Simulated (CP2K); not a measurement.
# Inner-shell spectrum of cyclobutane

Wanted: line positions and strengths at the C K edge of cyclobutane.

Program: CP2K 2026.2. Level of theory: linear-response TDDFT with core-valence separation, all-electron GAPW. Results are calculated unless marked as measured.

## 1. The starting structure

Bond lengths: C1–C2 1.543 Å, C2–C3 1.543 Å, C1–C4 1.543 Å, C3–C4 1.543 Å, C1–H5 1.096 Å, C1–H6 1.093 Å, C2–H7 1.096 Å, C2–H8 1.093 Å, C3–H9 1.093 Å, C3–H10 1.096 Å, C4–H11 1.096 Å, C4–H12 1.093 Å. Angles: C1–C2–C3 87.2°, C1–C2–H7 113.8°, C1–C2–H8 115.9°, C3–C2–H7 113.8°, C3–C2–H8 115.9°, H7–C2–H8 109.2°, C2–C1–C4 87.2°, C2–C1–H5 113.8°, C2–C1–H6 115.9°, C4–C1–H5 113.8°, C4–C1–H6 115.9°, H5–C1–H6 109.2°, C2–C3–C4 87.2°, C2–C3–H9 115.9°.

## 2. Relaxing the start structure

The start structure is a rough guess, built from the bonding pattern.

Input file run.inp:

```
&GLOBAL
  PROJECT mol
  RUN_TYPE GEO_OPT
  PRINT_LEVEL LOW
  PREFERRED_DIAG_LIBRARY SCALAPACK
&END GLOBAL
&MOTION
  &GEO_OPT
    OPTIMIZER BFGS
    MAX_ITER 60
    MAX_FORCE 6.0E-4
    MAX_DR 6.0E-3
    RMS_DR 3.0E-3
  &END GEO_OPT
&END MOTION
&FORCE_EVAL
  &DFT
    BASIS_SET_FILE_NAME BASIS_MOLOPT_UZH
    POTENTIAL_FILE_NAME POTENTIAL_UZH
    CHARGE 0
    &MGRID
      CUTOFF 320
      REL_CUTOFF 40
    &END MGRID
    &SCF
      EPS_SCF 1.0E-6
      MAX_SCF 60
    &END SCF
    &XC
      &XC_FUNCTIONAL PBE
      &END XC_FUNCTIONAL
    &END XC
  &END DFT
  &SUBSYS
    &CELL
      ABC 11 11 11
      PERIODIC XYZ
    &END CELL
    &TOPOLOGY
      &CENTER_COORDINATES
      &END CENTER_COORDINATES
    &END TOPOLOGY
    &COORD
      C     0.294200    0.895000   -0.522800
      C     1.027100   -0.306500    0.109600
      C    -0.312500   -0.671300    0.782600
      C    -1.008700    0.082900   -0.369400
      H     0.323600    1.803100    0.090200
      H     0.582800    1.144200   -1.546800
      H     1.371300   -1.048200   -0.620300
      H     1.849200   -0.061100    0.786200
      H    -0.534000   -1.738800    0.856100
      H    -0.454700   -0.206200    1.764900
      H    -1.240300   -0.548700   -1.234800
      H    -1.898000    0.655600   -0.095500
    &END COORD
    &KIND C
      BASIS_SET TZV2P-MOLOPT-PBE-GTH-q4
      POTENTIAL GTH-PBE-q4
    &END KIND
    &KIND H
      BASIS_SET TZV2P-MOLOPT-PBE-GTH-q1
      POTENTIAL GTH-PBE-q1
    &END KIND
  &END SUBSYS
&END FORCE_EVAL
```

The run is started by

```
> OMP_NUM_THREADS=2 cp2k.psmp -i run.inp -o run.out
```

Numbers of over 12 decimals in the logs are rounded to 6 here.

Output:

```text
 [... set-up and first SCF ...]
    13 DIIS/Diag.  0.18E-06    0.6     0.00000025       -27.4828824316 -6.96E-13
  *** SCF run converged in    13 steps ***
  Electronic density on regular grids:        -23.9999999999        0.0000000001
  Core density on regular grids:               23.9999999981       -0.0000000019
  Total charge density on r-space grids:       -0.0000000018
  Total charge density g-space grids:          -0.0000000018
  Overlap energy of the core charge distribution:               2.31363e-06
[...]
Total charge density on r-space grids:       -0.0000000017
  Total charge density g-space grids:          -0.0000000017
  Overlap energy of the core charge distribution:               2.09159e-06
  Self energy of the core charge distribution:                -64.577292
  Core Hamiltonian energy:                                     20.741346
  Hartree energy:                                              26.220895
  Exchange-correlation energy:                                 -9.871438
  Total energy:                                               -27.486486
 ENERGY| Total FORCE_EVAL ( QS ) energy [hartree]            -27.486486
```

Run time: 75 s. Hardware: 2 threads of Arm Neoverse V2, shared host; peak memory 0.74 GiB; 2.1 min of CPU time.

The optimisation converged. Bond lengths (Å): C1–C2 1.554, C1–C4 1.555, C2–C3 1.555, C3–C4 1.555, C–H 1.097.

## 3. C K edge, PBEh(45%), aug-cc-pVDZ

One atom of each bonding pattern is excited: C1 (bonded to 2 C and 2 H), counted 4 times.

Input file run.inp:

```
&GLOBAL
  PROJECT mol
  RUN_TYPE ENERGY
  PRINT_LEVEL LOW
  PREFERRED_DIAG_LIBRARY SCALAPACK
&END GLOBAL
&FORCE_EVAL
  &DFT
    BASIS_SET_FILE_NAME EMSL_BASIS_SETS
    POTENTIAL_FILE_NAME POTENTIAL
    AUTO_BASIS RI_XAS MEDIUM
    CHARGE 0
    &MGRID
      CUTOFF 300
      REL_CUTOFF 50
      NGRIDS 5
    &END MGRID
    &QS
      METHOD GAPW
    &END QS
    &POISSON
      PERIODIC NONE
      PSOLVER WAVELET
    &END POISSON
    &SCF
      SCF_GUESS ATOMIC
      EPS_SCF 1.0E-07
      MAX_SCF 60
    &END SCF
    &XC
      &XC_FUNCTIONAL
        &HYB_GGA_XC_PBEH
          _BETA 0.45
        &END HYB_GGA_XC_PBEH
      &END XC_FUNCTIONAL
      &HF
        FRACTION 0.45
        &MEMORY
          MAX_MEMORY 3600
        &END MEMORY
      &END HF
    &END XC
    &XAS_TDP
      &DONOR_STATES
        DEFINE_EXCITED BY_INDEX
        ATOM_LIST 1
        STATE_TYPES 1s
        N_SEARCH 4
        LOCALIZE
      &END DONOR_STATES
      TAMM_DANCOFF T
      N_EXCITED 30
      GRID C 150 200
      &KERNEL
        RI_REGION 3
        &XC_FUNCTIONAL
          &HYB_GGA_XC_PBEH
            _BETA 0.45
          &END HYB_GGA_XC_PBEH
        &END XC_FUNCTIONAL
        &EXACT_EXCHANGE
          FRACTION 0.45
        &END EXACT_EXCHANGE
      &END KERNEL
    &END XAS_TDP
    &LOCALIZE
    &END LOCALIZE
  &END DFT
  &SUBSYS
    &CELL
      ABC 12 12 12
      PERIODIC NONE
    &END CELL
    &TOPOLOGY
      &CENTER_COORDINATES
      &END CENTER_COORDINATES
    &END TOPOLOGY
    &COORD
      C     0.302608    0.882857   -0.565176
      C     1.045095   -0.286103    0.140434
      C    -0.314460   -0.717930    0.758642
      C    -1.032625    0.120295   -0.335948
      H     0.345792    1.803921    0.032093
      H     0.585828    1.124169   -1.597550
      H     1.411585   -1.026430   -0.583622
      H     1.863465   -0.034425    0.826845
      H    -0.537414   -1.791220    0.812994
      H    -0.457926   -0.282141    1.756838
      H    -1.297997   -0.496617   -1.205311
      H    -1.913949    0.703625   -0.040239
    &END COORD
    &KIND C
      BASIS_SET aug-cc-pVDZ
      POTENTIAL ALL
    &END KIND
    &KIND H
      BASIS_SET aug-cc-pVDZ
      POTENTIAL ALL
    &END KIND
  &END SUBSYS
&END FORCE_EVAL
```

Output:

```text
[banner, memory and clock lines left out]
 [... set-up lines ...]
 [... banner ...]
 TOTAL NUMBERS AND MAXIMUM NUMBERS
  Total number of            - Atomic kinds:                                   2
                             - Atoms:                                         12
                             - Shell sets:                                    72
                             - Shells:                                        76
                             - Primitive Cartesian functions:                124
                             - Cartesian basis functions:                    172
                             - Spherical basis functions:                    164
  Maximum angular momentum of the orbital basis functions:                     2
 SCF PARAMETERS         Density guess:                                    ATOMIC
                        max_scf:                                              60
                        max_scf_history:                                       0
                        max_diis:                                              4
                        eps_scf:                                        1.00E-07
                        eps_scf_history:                                0.00E+00
                        eps_diis:                                       1.00E-01
                        eps_eigval:                                     1.00E-05
                        level_shift [a.u.]:                             0.000000
                        Mixing method:                           DIRECT_P_MIXING
                        No outer SCF
 Extrapolation method: initial_guess
 Number of electrons:                                                         32
 Number of occupied orbitals:                                                 16
 Number of molecular orbitals:                                                16
 Number of orbital functions:                                                164
 Number of independent orbital functions:                                    164
 SCF WAVEFUNCTION OPTIMIZATION
  Step     Update method      Time    Convergence         Total energy    Change
     1 P_Mix/Diag. 0.40E+00    7.8     0.66805587      -158.2330381278 -1.58E+02
     2 P_Mix/Diag. 0.40E+00    2.1     0.21257559      -157.5787567952  6.54E-01
     3 P_Mix/Diag. 0.40E+00    2.1     0.13789277      -157.3018697308  2.77E-01
     4 P_Mix/Diag. 0.40E+00    2.0     0.09697819      -157.1799986180  1.22E-01
     5 DIIS/Diag.  0.57E-02    2.0     0.08531131      -157.1232191716  5.68E-02
     6 DIIS/Diag.  0.74E-03    2.0     0.00315307      -157.0619546707  6.13E-02
     7 DIIS/Diag.  0.87E-03    2.0     0.00173901      -157.0619539457  7.25E-07
     8 DIIS/Diag.  0.27E-03    2.0     0.00027770      -157.0619563125 -2.37E-06
     9 DIIS/Diag.  0.52E-04    2.0     0.00005755      -157.0619565015 -1.89E-07
    10 DIIS/Diag.  0.22E-05    2.0     0.00000388      -157.0619565064 -4.88E-09
    11 DIIS/Diag.  0.40E-06    2.1     0.00000037      -157.0619565064 -1.68E-11
    12 DIIS/Diag.  0.10E-06    2.0     0.00000009      -157.0619565064 -7.67E-13
  *** SCF run converged in    12 steps ***
  Electronic density on regular grids:        -24.4878752057        7.5121247943
  Core density on regular grids:               32.0000000000       -0.0000000000
  Hard and soft densities (Lebedev):         -177.0416560368     -169.5295310091
  Total Rho_soft + Rho1_hard - Rho1_soft      -32.0000002334
  Total charge density (r-space):              -0.0000002334
  Total Rho_soft + Rho0_soft (g-space):        -0.0000002889
  Overlap energy of the core charge distribution:               5.83392e-06
  Self energy of the core charge distribution:               -127.734778
  Core Hamiltonian energy:                                    -25.331536
  Hartree energy:                                              52.078159
  Exchange-correlation energy:                                 -6.016897
  Hartree-Fock Exchange energy:                               -10.609698
  GAPW| Exc from hard and soft atomic rho1:                    -7.908820
  GAPW| local Eh = 1 center integrals:                        -31.538394
  Total energy:                                              -157.061957
  !===========================================================================!
  !                              XAS TDP                                      !
  !    Starting TDDFPT driven X-rays absorption spectroscopy calculations     !
  !===========================================================================!
  # Create and initialize the XAS_TDP environment
 LOCALIZE| The spread relative to a set of orbitals is computed
 LOCALIZE| Orbitals to be localized: Those with index between          1 and        4
 LOCALIZE| Spread defined by the Berry phase operator
 LOCALIZE| Optimal unitary transformation generated by Jacobi algorithm
  XAS_TDP| Reference calculation: Restricted Closed-Shell Kohn-Sham
  XAS_TDP| Tamm-Dancoff Approximation (TDA): On
  XAS_TDP| Transition Dipole Representation: VELOCITY
  XAS_TDP| EPS_PGF_XAS: 1.0E-05 (= EPS_PGF_ORB)
  XAS_TDP| EPS_FILTER: 1.0E-10
  XAS_TDP| Radial Grid(s) Info: Kind,  na,  nr
                                   C, 150, 200
  XAS_TDP| RI Region's Radius:  3.00 Ang
  XAS_TDP| XC Kernel Functional(s) used for the kernel:
 [... set-up lines ...]
  XAS_TDP| Exact Exchange Kernel: Yes
  EXACT_EXCHANGE| Scale: 0.450
  EXACT_EXCHANGE| Potential : Coulomb
  EXACT_EXCHANGE| EPS_SCREENING: 1.0E-08
  XAS_TDP| Overlap matrix occupation:  1.00
  # Localizing core orbitals for better identification
    Spread Functional     sum_in -w_i ln(|z_in|^2)    sum_in w_i(1-|z_in|^2)
                          sum_in w_i(1-|z_in|^2)/n
    Initial Spread (Berry) :                17.7257464481       16.2956281658
                                             4.0739070414
    Localization by iterative Jacobi rotation
    Localization  for spin   1 converged in      3 iterations
    Spread Functional     sum_in -w_i ln(|z_in|^2)    sum_in w_i(1-|z_in|^2)
                          sum_in w_i(1-|z_in|^2)/n
    Total Spread (Berry) :                   0.3936050570        0.3931098975
                                             0.0982774744
  # Diagonalize localized MOs wrt the KS matrix in the subspace of each excited
    atom for better donor state identification.
  # Assign the relevant subset of the    4  lowest energy MOs to excited atoms
                    Associated    Associated        Distance to   MO spread (Ang^2)
  Spin  MO index    atom index     atom kind    MO center (Ang)   -w_i ln(|z_ij|^2)
     1         4             1             C          2.131E-05           2.756E-02
  # Integrating the xc kernel on the atomic grids ...
      Excited atom, natoms in RI_REGION:
                 1                   11
  # Computing the RI 3-center Coulomb integrals ...
  # Computing the RI 3-center Exchange integrals for batch    1(/   1) of 1 atoms of kind: C
  # Start of calculations for donor state of type 1s for atom   1 of kind C
    The following localized MO(s) have been associated with the donor state(s)
    based on the overlap with the components of a minimal STO basis:
                                             Spin   MO index     overlap(sum)
                                                1          4          0.99190
    The next best overlap for spin 1 is 0.00000 for MO with index    1
    Mulliken population analysis retricted to the associated MO(s) yields:
                                                  Spin  MO index     charge
                                                     1         4      0.992
    Calculations done:
    First singlet XAS excitation energy (eV):                283.730327
  !===========================================================================!
  !     End of TDDFPT driven X-rays absorption spectroscopy calculations      !
  !===========================================================================!
 ENERGY| Total FORCE_EVAL ( QS ) energy [hartree]           -157.061957
```

Wall time 35 s (2 threads); peak memory 1.5 GiB.

164 basis functions. The leading line of an atom is its first one with 35 % of the strongest within 2.5 eV of its lowest line over the strength cut. The first lines with a strength over 0.0015, states within 0.01 eV together:

| atom | energy (eV) | states | strength, one atom |
| --- | --- | --- | --- |
| C1 (bonded to 2 C and 2 H), 4 alike | 283.73 | 1 | 0.0069 |
|  | 284.08 | 1 | 0.0156 |
|  | 284.42 | 1 | 0.0084 |
|  | 285.45 | 1 | 0.0048 |
|  | 285.75 | 1 | 0.0050 |
|  | 285.95 | 1 | 0.0151 |
|  | 286.09 | 2 | 0.0187 |

On this uncorrected scale the thresholds (GW2X ionisation energy less its shift, from the run below) lie at C1 285.6 eV; lines above them are discretised continuum.

Broadened with Gaussians of full width 0.5 eV, alike atoms added (oscillator strength per eV; rows of zeros left out):

| E (eV) | sum |
| --- | --- |
| 283.25 | 0.004 |
| 283.50 | 0.032 |
| 283.75 | 0.087 |
| 284.00 | 0.140 |
| 284.25 | 0.135 |
| 284.50 | 0.078 |
| 284.75 | 0.022 |
| 285.00 | 0.006 |
| 285.25 | 0.031 |
| 285.50 | 0.086 |
| 285.75 | 0.177 |
| 286.00 | 0.266 |
| 286.25 | 0.192 |
| 286.50 | 0.104 |
| 286.75 | 0.064 |
| 287.00 | 0.080 |
| 287.25 | 0.091 |
| 287.50 | 0.110 |
| 287.75 | 0.112 |
| 288.00 | 0.100 |
| 288.25 | 0.117 |
| 288.50 | 0.117 |
| 288.75 | 0.054 |
| 289.00 | 0.009 |
| 289.25 | 0.002 |
| 289.50 | 0.009 |
| 289.75 | 0.039 |
| 290.00 | 0.050 |
| 290.25 | 0.036 |
| 290.50 | 0.053 |

## 4. GW2X correction, C K edge

Changed: GW2X switched on. The orbitals of the earlier run with this functional and basis are copied in, so most of the SCF is skipped.

run.inp, as its differences from that of step 3:

```diff
@@ -25,3 +25,3 @@
     &SCF
-      SCF_GUESS ATOMIC
+      SCF_GUESS RESTART
       EPS_SCF 1.0E-07
@@ -64,2 +64,4 @@
       &END KERNEL
+      &GW2X
+      &END GW2X
     &END XAS_TDP
```

Output:

```text
 [... SCF ...]
 Total energy:                                              -157.061957
 [...]
  # Start of calculations for donor state of type 1s for atom   1 of kind C
    The following localized MO(s) have been associated with the donor state(s)
    based on the overlap with the components of a minimal STO basis:
                                             Spin   MO index     overlap(sum)
                                                1          4          0.99190
    The next best overlap for spin 1 is 0.00000 for MO with index    1
    Mulliken population analysis retricted to the associated MO(s) yields:
                                                  Spin  MO index     charge
                                                     1         4      0.992
    - GW2X correction for donor MO with spin  1 and MO index    4:
                             iteration                convergence (eV)
                                     1                       11.643146
                                     2                        1.514081
                                     3                        0.012078
                                     4                        0.000001
      Final GW2X shift for this donor MO (eV):   5.919748
    Calculations done:
    First singlet XAS excitation energy (eV):                289.650071
    Ionization potentials for XPS (GW2X):                    291.532121
  !===========================================================================!
  !     End of TDDFPT driven X-rays absorption spectroscopy calculations      !
  !===========================================================================!
 ENERGY| Total FORCE_EVAL ( QS ) energy [hartree]           -156.103648
```

Elapsed: 14 s, on 2 threads; peak memory 1.5 GiB; 25 s of CPU time.

The closing ENERGY line (-156.104 Ha) differs from the SCF total energy (-157.062 Ha); it is printed after the GW2X step and isn't used here.

Against PBEh(45%) in aug-cc-pVDZ, the leading line moves by +5.92 eV, to 289.65 eV.

| atom | GW2X shift (eV) | core ionisation energy (eV) | leading line (eV) | term value (eV) |
| --- | --- | --- | --- | --- |
| C1 | 5.92 | 291.53 | 289.65 | 1.88 |

## 5. Another functional, C K edge

Changed: functional from PBEh(45%) to PBEh(60%).

run.inp, as its differences from that of step 3:

```diff
@@ -32,3 +32,3 @@
         &HYB_GGA_XC_PBEH
-          _BETA 0.45
+          _BETA 0.60
         &END HYB_GGA_XC_PBEH
@@ -36,3 +36,3 @@
       &HF
-        FRACTION 0.45
+        FRACTION 0.6
         &MEMORY
@@ -57,3 +57,3 @@
           &HYB_GGA_XC_PBEH
-            _BETA 0.45
+            _BETA 0.60
           &END HYB_GGA_XC_PBEH
@@ -61,3 +61,3 @@
         &EXACT_EXCHANGE
-          FRACTION 0.45
+          FRACTION 0.6
         &END EXACT_EXCHANGE
```

Output:

```text
 [... SCF ...]
 Total energy:                                              -157.085759
 [...]
  # Start of calculations for donor state of type 1s for atom   1 of kind C
    The following localized MO(s) have been associated with the donor state(s)
    based on the overlap with the components of a minimal STO basis:
                                             Spin   MO index     overlap(sum)
                                                1          4          0.99290
    The next best overlap for spin 1 is 0.00000 for MO with index    1
    Mulliken population analysis retricted to the associated MO(s) yields:
                                                  Spin  MO index     charge
                                                     1         4      0.993
    Calculations done:
    First singlet XAS excitation energy (eV):                288.500141
  !===========================================================================!
  !     End of TDDFPT driven X-rays absorption spectroscopy calculations      !
  !===========================================================================!
 ENERGY| Total FORCE_EVAL ( QS ) energy [hartree]           -157.085759
```

It took 37 s on 2 threads; peak memory 1.5 GiB.

Against PBEh(45%) in aug-cc-pVDZ, the leading line moves by +4.77 eV, to 288.50 eV; the strength of C1's goes from 0.0069 to 0.0126. The next line of C1 over the strength cut lies 0.26 eV higher, against 0.35.

[end of part 1 of 2]

[Banner, clock and machine lines of the logs are left out without a mark of their own.]

[Logs are printed without paths, hosts, clocks, repeated set-up lines and the standing remarks that a program may print on its own settings, such as how far it seeks lower states.]

[Hosts, paths, dates, database ids (printed as entryN), source tags and the programs' standing remarks are cut or masked in the printed files.]
